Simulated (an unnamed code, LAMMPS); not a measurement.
# Liquid (Rb,Cs)F at 1000 K (104 atoms): cost and accuracy of settings, part 2 of 3

Aim: see how far forces, energy, pressure and gap of liquid (Rb,Cs)F at 1000 K (104 atoms) move when the settings change, and what each change costs. A setting counts as converged where the r.m.s. difference of forces stays under 1 % of the r.m.s. force.

unnamed code; Kohn-Sham DFT, PBE, PAW (set soft_2), plane waves.

The cell: 41 Rb, 11 Cs and 52 F. The network of bonds at the start is that of the classical potential that made the cell. The ion parameters were fitted for water, not for melts. Only the Γ point is sampled in the main run, in a cell whose shortest periodic width is 15 Å. No spin–orbit coupling is included.

So far. Step 4 (Functional LDA): Forces differ from the reference by 104 meV/Å r.m.s., 33 % of their size; the pressure by -2.5 GPa and the gap by -0.18 eV.

**5. Support functions medium**

The cell is solved in localised support functions. Besides, the program derives a nominal cutoff of 631 eV for this run, against the reference's 420.

This step: Kohn-Sham DFT, PBE, PAW (set soft_2), localised support functions (medium) (unnamed code).

Contents of input.yaml:

```yaml
crystal:
  lattice:
    - [14.8095, 0.0, 0.0]
    - [0.0, 14.8095, 0.0]
    - [0.0, 0.0, 14.8095]
  atoms:
    [... the 104 atom lines of step 3 ...]
kpoints:
  mp_grid: { grid: [1, 1, 1] }
hamiltonian:
  xc: pbe
scf:
  occupations: { method: fixed }
  eigensolver: { kind: { support_functions: { accuracy: medium } } }
  mixing: { beta: 0.4 }
  max_iter: 150
output:
  forces: true
  stress: true
  populations: true
  dos:
    method: { smearing: { sigma: 0.08 } }
    de: 0.1
    projected: { site_lists: { Cs: [Cs], F: [F], Rb: [Rb] } }
  eigenvalues: true
```

Run with:

```bash
> dft run input.yaml --threads 8 --pin off --max-ram 15872MiB --backend cpu --events-out ev --progress --plain --runs-dir out
```

Numbers of over 12 decimals in the logs are rounded to 6 here.

What it wrote:

```text
Warning: scf.eigensolver.kind.support_functions: disabling space-group detection — the functions' gradient is summed over unrotated k-points, so no spatial operation reduces the k-mesh or symmetrises the density; time reversal is kept, so that k and −k are solved as one point where they differ and the mesh holds both, and exact exchange and, on two spinor components, a DFT+U term hold to it where the run has them: [...]
Warning: basis.ecutwfc = 631 eV, auto-derived: no grid that the accuracy of the support functions lays serves the files at the lower one that their records recommend; a deck with other species or settings can derive another value
settings of this run that can trade accuracy for cost: scf.eigensolver.kind.support_functions [...]
[...]
Crystal: 104 atoms, lattice volume = 3248.039 Å³
Basis set: ecut = 631 eV, 116921 PW (Γ), exchange–correlation on 250×250×250 points (8 copies of the dense FFT grid, shifted against one another)
Bands: 500, of which v1, the nominal top of the filled ones, is band 416 counted from 1 (415 counted from 0)
Symmetry: 1 space group operations
k-points: 1
[...]
SCF iter   1: F=—  HF=-238579.319721 eV  |F-HF|=—  |Δ(HF+E_count)|=         —  Δρ=1.30e-1  dr2=6.64e2  ethr=1.00e-1
[...]
SCF iter  18: F=—  HF=-238485.698957 eV  |F-HF|=—  |Δ(HF+E_count)|=   2.06e-3  Δρ=7.88e-6  dr2=3.18e-6  ethr=8.70e-10  κ⁻¹=7.5e-5(r=7)
SCF iter  19: F=-238485.702854 eV  HF=-238485.702854 eV  |F-HF|=3.64e-8  |Δ(HF+E_count)|=   3.90e-3  Δρ=5.85e-6  dr2=1.43e-6  ethr=3.83e-10
SCF 1 converged in 19 iterations: F = -238485.742504 eV  dr2 = 1.43e-6
[...]
output.dos: on the support functions the solved levels are converged up to 6.561 eV from the Fermi level, so that the curves end at 6.042 eV, below the run's highest bands: a larger scf.n_extra_bands or scf.max_iter (beside forces or a stress its default or more) can extend them
SCF converged after 19 iterations
Stability not checked: this state was not tested for a lower state beside it, because the mixer in use, unlike msr1, does not test its closes by its own steps (another_mixer; see scf.mixing.algorithm and scf.lower_state_search)
Free energy (F): -238485.742504 eV
[...]
Internal energy: -238485.742504 eV  (E = F + TS)
E sigma→0 (E₀):  -238485.742504 eV
Fermi energy:    1.268808 eV
[...]
Σ components = -238485.742504   (vs F -238485.742504, Δ=0.00e0)
--- Forces (eV/Å), atoms counted from 1 ---
  atom   1  Rb     0.20731774     0.18125021    -0.48533826
  atom   2  Rb    -0.08345266     0.27307050    -0.28997002
  atom   3  Rb    -0.10988842     0.16257158    -0.46463435
  atom   4  Rb     0.38490838     0.21383832     0.30808801
[...]
atom 104  F      0.12875374    -0.20987273    -0.13317786
  max |Σ_I F_I| component: 1.48e-3 eV/Å
--- Stress (GPa, compression-positive) ---
       -0.160182      -0.041474       0.071543
       -0.041474      -0.264790       0.281194
        0.071543       0.281194      -0.215473
  P = ⅓ Tr σ = -0.2135 GPa (-2.135 kbar)
--- Band table (eV) ---
[...]
--- Löwdin populations: 104 sites ---
  site symbol       q [e]
     0     Rb      8.1220
     1     Rb      8.1230
     2     Rb      8.1105
[...]
103      F      7.7912
  spilling = 0.006114 (of n_electrons = 832.000000)
[...]
```

Elapsed: 2.6 min, on 8 threads of Intel Xeon Platinum 8488C (Sapphire Rapids), shared host; peak memory 8.2 GiB.

The program notes that the band table was not solved further than the SCF left it and it switched symmetry off.

Keys that differ from the reference: support_functions.accuracy = "medium", scf.max_iter = 150 and scf.mixing.beta = 0.4.

Forces differ from the reference by 0.28 meV/Å r.m.s., 0.089 % of their size, well within a tolerance of 1 %; the energy by -3.8 meV/atom. It took 2.6 min and 19 cycles; the reference's time can't be set against it, since the two runs asked for unlike analyses.

**6. K-mesh 2×2×2**

A denser mesh tests the sampling of the Brillouin zone.

This step: Kohn-Sham DFT, PBE, PAW (set soft_2), plane waves (unnamed code).

input.yaml, the sections that differ from step 5:

```yaml
kpoints:
  mp_grid: { grid: [2, 2, 2] }
scf:
  occupations: { method: fixed }
# crystal, hamiltonian, output: as in step 5
```

What it wrote:

```text
[...]
Crystal: 104 atoms, lattice volume = 3248.039 Å³
Basis set: ecut = 420 eV, 63461 PW (Γ), exchange–correlation on 200×200×200 points (8 copies of the dense FFT grid, shifted against one another)
Bands: 520, of which v1, the nominal top of the filled ones, is band 416 counted from 1 (415 counted from 0)
Symmetry: 1 space group operations
[...]
k-points: 8
[...]
SCF iter   1: F=—  HF=-238485.367033 eV  |F-HF|=—  |Δ(HF+E_count)|=         —  Δρ=1.22e-3  dr2=8.84e-2  ethr=1.77e-3  ⟨swp⟩=5.0  Hψ=14777  notcnv=0  defer=804
[...]
SCF iter   8: F=—  HF=-238485.349756 eV  |F-HF|=—  |Δ(HF+E_count)|=   6.73e-7  Δρ=5.82e-6  dr2=7.71e-7  ethr=2.69e-10  ⟨swp⟩=2.0  Hψ=6376  notcnv=0  defer=788
SCF iter   9: F=-238485.349755 eV  HF=-238485.349755 eV  |F-HF|=2.53e-9  |Δ(HF+E_count)|=   1.56e-7  Δρ=9.64e-7  dr2=3.49e-8  ethr=1.20e-11  ⟨swp⟩=17.6  Hψ=29648  notcnv=0
SCF 1 converged in 9 iterations: F = -238485.349755 eV  dr2 = 3.49e-8
[...]
SCF converged after 9 iterations
Free energy (F): -238485.349755 eV
[...]
Internal energy: -238485.349755 eV  (E = F + TS)
E sigma→0 (E₀):  -238485.349755 eV
Fermi energy:    1.268037 eV
[...]
Σ components = -238485.349755   (vs F -238485.349755, Δ=0.00e0)
--- Forces (eV/Å), atoms counted from 1 ---
  atom   1  Rb     0.20740625     0.18137755    -0.48534521
  atom   2  Rb    -0.08353865     0.27346825    -0.28994102
  atom   3  Rb    -0.10993922     0.16253939    -0.46440431
  atom   4  Rb     0.38501442     0.21389586     0.30814665
[...]
atom 104  F      0.12838662    -0.20982286    -0.13334689
  max |Σ_I F_I| component: 6.45e-5 eV/Å
--- Stress (GPa, compression-positive) ---
       -0.160658      -0.041552       0.071533
       -0.041552      -0.265846       0.280766
        0.071533       0.280766      -0.216122
  P = ⅓ Tr σ = -0.2142 GPa (-2.142 kbar)
--- Band table (eV; the first three rows and the last of 8) ---
[...]
--- Löwdin populations: 104 sites ---
  site symbol       q [e]
     0     Rb      8.1224
     1     Rb      8.1231
     2     Rb      8.1099
[...]
103      F      7.7910
  spilling = 0.006098 (of n_electrons = 832.000000)
```

Elapsed: 3.2 min, on 8 threads; peak memory 12 GiB; 24 min of CPU time.

The program notes that it cut back its work space to fit the memory limit.

Forces differ from the reference by 0.075 meV/Å r.m.s., 0.024 % of their size, well within a tolerance of 1 %. It took 3.2 min and 9 cycles; the reference's time can't be set against it, since the two runs asked for unlike analyses.

**7. Cutoff 350 eV**

The basis is cut, and this run measures the price in accuracy. It goes from 420 to 350 eV.

input.yaml, the sections that differ from step 6:

```yaml
kpoints:
  mp_grid: { grid: [1, 1, 1] }
output:
  forces: true
  stress: true
  populations: true
  dos:
    method: { smearing: { sigma: 0.15 } }
    de: 0.1
    projected: { site_lists: { Cs: [Cs], F: [F], Rb: [Rb] } }
  eigenvalues: true
basis:
  ecutwfc: "350 eV"
# crystal, hamiltonian, scf: as in step 6
```

What it wrote:

```text
Warning: basis.ecutwfc = 350 eV is below the records' recommended 420 eV, and the density's cutoff is lower with it unless basis.ecutrho_ratio is high enough to keep the records' density cutoff: compare with a run at a higher cutoff
[...]
Crystal: 104 atoms, lattice volume = 3248.039 Å³
Basis set: ecut = 350 eV, 48489 PW (Γ), exchange–correlation on 192×192×192 points (8 copies of the dense FFT grid, shifted against one another)
Bands: 520, of which v1, the nominal top of the filled ones, is band 416 counted from 1 (415 counted from 0)
Symmetry: 1 space group operations
[...]
k-points: 1
[...]
SCF iter   1: F=—  HF=-238479.695614 eV  |F-HF|=—  |Δ(HF+E_count)|=         —  Δρ=4.58e-3  dr2=2.17e-1  ethr=1.77e-3  ⟨swp⟩=5.0  Hψ=1846  notcnv=0  defer=99
[...]
SCF iter   8: F=—  HF=-238479.700181 eV  |F-HF|=—  |Δ(HF+E_count)|=   9.67e-7  Δρ=8.39e-6  dr2=1.52e-6  ethr=2.23e-10  ⟨swp⟩=2.0  Hψ=796  notcnv=0  defer=101
SCF iter   9: F=-238479.700181 eV  HF=-238479.700181 eV  |F-HF|=1.16e-10  |Δ(HF+E_count)|=   3.35e-7  Δρ=9.67e-7  dr2=3.54e-8  ethr=1.20e-11  ⟨swp⟩=18.0  Hψ=3861  notcnv=0
SCF 1 converged in 9 iterations: F = -238479.700181 eV  dr2 = 3.54e-8
[...]
SCF converged after 9 iterations
Free energy (F): -238479.700181 eV
[...]
Internal energy: -238479.700181 eV  (E = F + TS)
E sigma→0 (E₀):  -238479.700181 eV
Fermi energy:    1.263625 eV
[...]
Σ components = -238479.700181   (vs F -238479.700181, Δ=0.00e0)
--- Forces (eV/Å), atoms counted from 1 ---
  atom   1  Rb     0.20608717     0.17637627    -0.48202771
  atom   2  Rb    -0.08253603     0.27050268    -0.28712538
  atom   3  Rb    -0.11168376     0.16229500    -0.46742364
  atom   4  Rb     0.38605967     0.21521711     0.31081843
[...]
atom 104  F      0.12916216    -0.21184659    -0.13514285
  max |Σ_I F_I| component: 3.92e-5 eV/Å
--- Stress (GPa, compression-positive) ---
       -0.169271      -0.043479       0.070239
       -0.043479      -0.276854       0.281240
        0.070239       0.281240      -0.225081
  P = ⅓ Tr σ = -0.2237 GPa (-2.237 kbar)
--- Band table (eV) ---
[...]
--- Löwdin populations: 104 sites ---
  site symbol       q [e]
     0     Rb      8.1213
     1     Rb      8.1222
     2     Rb      8.1097
[...]
103      F      7.7973
  spilling = 0.005772 (of n_electrons = 832.000000)
```

Wall time 15 s (8 threads); peak memory 3.6 GiB; 1.8 min of CPU time.

The program notes that the cutoff lies under the one recommended for these potentials.

Forces differ from the reference by 2.2 meV/Å r.m.s., 0.70 % of their size, within a tolerance of 1 %; the energy by +54 meV/atom.

**8. Support functions low**

With localised support functions most steps grow linearly with size, though the diagonalisation grows faster unless the density matrix is cut; this run measures error and cost at this size.

This step: Kohn-Sham DFT, PBE, PAW (set soft_2), localised support functions (low) (unnamed code).

Changes to input.yaml since step 7:

```diff
@@ -13,2 +13,5 @@
   occupations: { method: fixed }
+  eigensolver: { kind: { support_functions: { accuracy: low } } }
+  mixing: { beta: 0.4 }
+  max_iter: 150
 output:
@@ -22,3 +25 @@
   eigenvalues: true
-basis:
-  ecutwfc: "350 eV"
```

What it wrote:

```text
[...]
Crystal: 104 atoms, lattice volume = 3248.039 Å³
Basis set: ecut = 420 eV, 63461 PW (Γ), exchange–correlation on 240×240×240 points (8 copies of the dense FFT grid, shifted against one another)
Bands: 500, of which v1, the nominal top of the filled ones, is band 416 counted from 1 (415 counted from 0)
Symmetry: 1 space group operations
k-points: 1
[...]
SCF iter   1: F=—  HF=-238579.718891 eV  |F-HF|=—  |Δ(HF+E_count)|=         —  Δρ=1.31e-1  dr2=6.70e2  ethr=1.00e-1
[...]
SCF iter  15: F=—  HF=-238485.688852 eV  |F-HF|=—  |Δ(HF+E_count)|=   8.93e-3  Δρ=1.92e-5  dr2=2.43e-5  ethr=1.11e-8  κ⁻¹=1.8e-5(r=7)
SCF iter  16: F=-238485.692470 eV  HF=-238485.692469 eV  |F-HF|=1.39e-6  |Δ(HF+E_count)|=   3.62e-3  Δρ=1.13e-5  dr2=1.06e-5  ethr=2.92e-9
SCF 1 converged in 16 iterations: F = -238485.742126 eV  dr2 = 1.06e-5
[...]
SCF converged after 16 iterations
[...]
Free energy (F): -238485.742126 eV
[...]
Internal energy: -238485.742126 eV  (E = F + TS)
E sigma→0 (E₀):  -238485.742126 eV
Fermi energy:    1.268218 eV
[...]
Σ components = -238485.742126   (vs F -238485.742126, Δ=0.00e0)
--- Forces (eV/Å), atoms counted from 1 ---
  atom   1  Rb     0.20713865     0.18133705    -0.48536066
  atom   2  Rb    -0.08339102     0.27297476    -0.29007324
  atom   3  Rb    -0.10994655     0.16259341    -0.46416502
  atom   4  Rb     0.38493991     0.21364177     0.30809871
[...]
atom 104  F      0.12889539    -0.20979949    -0.13314177
  max |Σ_I F_I| component: 3.20e-3 eV/Å
--- Stress (GPa, compression-positive) ---
       -0.160746      -0.041459       0.071588
       -0.041459      -0.265378       0.281206
        0.071588       0.281206      -0.216095
  P = ⅓ Tr σ = -0.2141 GPa (-2.141 kbar)
--- Band table (eV) ---
[...]
--- Löwdin populations: 104 sites ---
  site symbol       q [e]
     0     Rb      8.1220
     1     Rb      8.1230
     2     Rb      8.1105
[...]
103      F      7.7912
  spilling = 0.006113 (of n_electrons = 832.000000)
[...]
```

Run time: 2.1 min. Hardware: 8 threads; peak memory 7.9 GiB; 17 min of CPU time.

Keys that differ from the reference: support_functions.accuracy = "low", scf.max_iter = 150 and scf.mixing.beta = 0.4.

Forces differ from the reference by 0.36 meV/Å r.m.s., 0.11 % of their size, well within a tolerance of 1 %; the energy by -3.8 meV/atom. It took 2.1 min and 16 cycles; the reference's time can't be set against it, since the two runs asked for unlike analyses.

**9. Cutoff 600 eV**

A higher cutoff tests whether the basis of the reference is converged. It goes from 420 to 600 eV.

This step: Kohn-Sham DFT, PBE, PAW (set soft_2), plane waves (unnamed code).

Changes to input.yaml since step 8:

```diff
@@ -13,5 +13,2 @@
   occupations: { method: fixed }
-  eigensolver: { kind: { support_functions: { accuracy: low } } }
-  mixing: { beta: 0.4 }
-  max_iter: 150
 output:
@@ -25 +22,3 @@
   eigenvalues: true
+basis:
+  ecutwfc: "600 eV"
```

What it wrote:

```text
[...]
Crystal: 104 atoms, lattice volume = 3248.039 Å³
Basis set: ecut = 600 eV, 108383 PW (Γ), exchange–correlation on 240×240×240 points (8 copies of the dense FFT grid, shifted against one another)
Bands: 520, of which v1, the nominal top of the filled ones, is band 416 counted from 1 (415 counted from 0)
Symmetry: 1 space group operations
[...]
k-points: 1
[...]
SCF iter   1: F=—  HF=-238485.634916 eV  |F-HF|=—  |Δ(HF+E_count)|=         —  Δρ=1.24e-3  dr2=8.80e-2  ethr=1.77e-3  ⟨swp⟩=5.0  Hψ=1848  notcnv=0  defer=102
[...]
SCF iter   8: F=—  HF=-238485.622074 eV  |F-HF|=—  |Δ(HF+E_count)|=   6.04e-7  Δρ=5.61e-6  dr2=7.22e-7  ethr=2.77e-10  ⟨swp⟩=2.0  Hψ=795  notcnv=0  defer=101
SCF iter   9: F=-238485.622074 eV  HF=-238485.622074 eV  |F-HF|=5.59e-9  |Δ(HF+E_count)|=   1.40e-7  Δρ=1.04e-6  dr2=3.88e-8  ethr=1.20e-11  ⟨swp⟩=19.0  Hψ=3837  notcnv=0
SCF 1 converged in 9 iterations: F = -238485.622074 eV  dr2 = 3.88e-8
[...]
SCF converged after 9 iterations
Free energy (F): -238485.622074 eV
[...]
Internal energy: -238485.622074 eV  (E = F + TS)
E sigma→0 (E₀):  -238485.622074 eV
Fermi energy:    1.268381 eV
[...]
Σ components = -238485.622074   (vs F -238485.622074, Δ=0.00e0)
--- Forces (eV/Å), atoms counted from 1 ---
  atom   1  Rb     0.20716735     0.18107137    -0.48540961
  atom   2  Rb    -0.08378357     0.27325287    -0.28984221
  atom   3  Rb    -0.11004642     0.16260856    -0.46471205
  atom   4  Rb     0.38496791     0.21406298     0.30808617
[...]
atom 104  F      0.12813929    -0.20982622    -0.13332659
  max |Σ_I F_I| component: 3.60e-5 eV/Å
--- Stress (GPa, compression-positive) ---
       -0.158733      -0.041578       0.071539
       -0.041578      -0.263688       0.281021
        0.071539       0.281021      -0.214141
  P = ⅓ Tr σ = -0.2122 GPa (-2.122 kbar)
--- Band table (eV) ---
[...]
--- Löwdin populations: 104 sites ---
  site symbol       q [e]
     0     Rb      8.1221
     1     Rb      8.1231
     2     Rb      8.1105
[...]
103      F      7.7912
  spilling = 0.006113 (of n_electrons = 832.000000)
```

The job ended after 31 s (8 threads; peak memory 7.1 GiB; 4 min of CPU time).

Forces differ from the reference by 0.2 meV/Å r.m.s., 0.064 % of their size, well within a tolerance of 1 %; the energy by -2.6 meV/atom. It took 31 s and 9 cycles; the reference's time can't be set against it, since the two runs asked for unlike analyses.

**10. What each setting buys**

Each row is set against the plane-wave reference (Kohn-Sham DFT, PBE, PAW (set soft_2), plane waves; r.m.s. force component 0.316 eV/Å). Energies are set beside the reference only for runs with its functional, potentials and electron count. The program adds a Pulay correction for the finite basis to its stress, so pressure follows the cutoff otherwise than in a code without one. Times are for 8 threads of Intel Xeon Platinum 8488C (Sapphire Rapids), shared host. The reference's time includes grids, which some other runs skip.

```csv
run,"Δ force, r.m.s. (meV/Å)",share of r.m.s. force (%),Δ energy (meV/atom),Δ pressure (GPa),Δ gap (eV),cycles,time,host memory (GiB)
reference,-,-,-,-,-,9,21 s,4.6
functional LDA,104,32.8,-,-2.53,-0.177,11,21 s,4.2
support functions medium,0.282,0.0893,-3.80,-1.0e-4,-4.0e-4,19,2.6 min,8.2
k-mesh 2×2×2,0.075,0.0237,-0.0237,-8.0e-4,1.0e-4,9,3.2 min,12
cutoff 350 eV,2.22,0.704,54.3,-0.0103,7.0e-4,9,15 s,3.6
support functions low,0.358,0.114,-3.80,-7.0e-4,3.0e-4,16,2.1 min,7.9
cutoff 600 eV,0.2,0.0635,-2.64,0.0012,1.0e-4,9,31 s,7.1
```

(Continued in part 3 of 3.)

[Logs are printed without paths, hosts, clocks, repeated set-up lines and the standing remarks that a program may print on its own settings, such as how far it seeks lower states.]

[Hosts, paths, dates, database ids (printed as entryN), source tags and the programs' standing remarks are cut or masked in the printed files.]
